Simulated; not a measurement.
Computed results, one entry a study.

## TaO2 monolayer (1T): from the cell to its phonons

The cell holds 3 atoms: 1 Ta and 2 O. Cell: a = 3.043 Å, b = 3.043 Å, c = 28.308 Å, α = 90.0°, β = 90.0°, γ = 120.0°. Vacuum lies along c.

```
Ta O
1.0
     3.04293    0.00000    0.00000
    -1.52146    2.63525    0.00000
     0.00000    0.00000   28.30800
Ta O
1 2
Cartesian
  0.0000 0.0000 10.0000
  0.0000 1.7568 11.1204
  1.5215 0.8784 8.8796
```

- method: DFT PBE, scalar-relativistic, plane waves, PAW
- program: unnamed code
- settings of one run: cutoff 420 eV, 18×18×1 k-mesh, 6×6×1 q-mesh, Methfessel-Paxton occupations, smearing width 0.15 eV
- cost: 2 runs, 8.9 min in all on 8 threads of Arm Neoverse V2, shared host (the runs of this entry)
- notes: Values taken over the cell’s volume include its vacuum. The program’s warnings: eigensolver not converged, symmetry narrowed by fft grid and vibrations at or below zero. With no gap, or one that is small against the smearing, the frequencies hang on the k mesh and the smearing, most of all near Kohn anomalies. The phonon runs are without spin polarisation, although the cell has an odd electron count. In a sheet or slab the interpolated bending branch near Γ is rough, since the rotational sum rule isn’t imposed. Spin-orbit coupling is left out, which can matter for the heavy elements here. A phonon run warned that its eigensolver left some bands unconverged in a pass. The starting cell was built on a prototype and not taken from a measurement. These are harmonic frequencies at zero temperature: anharmonic shifts, linewidths and thermal expansion are left out.
- space group (within 0.01 Å): P-3m1
- area per atom: 2.67 Å²
- electronic character: no gap on this mesh
- highest optical mode at the zone centre (no LO-TO term): 594 cm⁻¹
- lowest optical zone-centre mode: 313 cm⁻¹
- lowest mode on the q mesh (acoustic modes at Γ apart): -319 cm⁻¹
- highest frequency on the path or at a solved wavevector: 594 cm⁻¹
- imaginary modes on the 6×6×1 q mesh: yes

Modes are clearly imaginary (beyond 10i cm⁻¹) at 6 of the 7 irreducible wavevectors, most at q = (0, 0.333, 0) (318.7i cm⁻¹), so this structure is not a minimum of the energy. The optical modes at Γ span 313 to 594 cm⁻¹.

[Logs are printed without paths, hosts, clocks, repeated set-up lines and the standing remarks that a program may print on its own settings, such as how far it seeks lower states.]

[Hosts, paths, dates, database ids (printed as entryN), source tags and the programs' standing remarks are cut or masked in the printed files.]
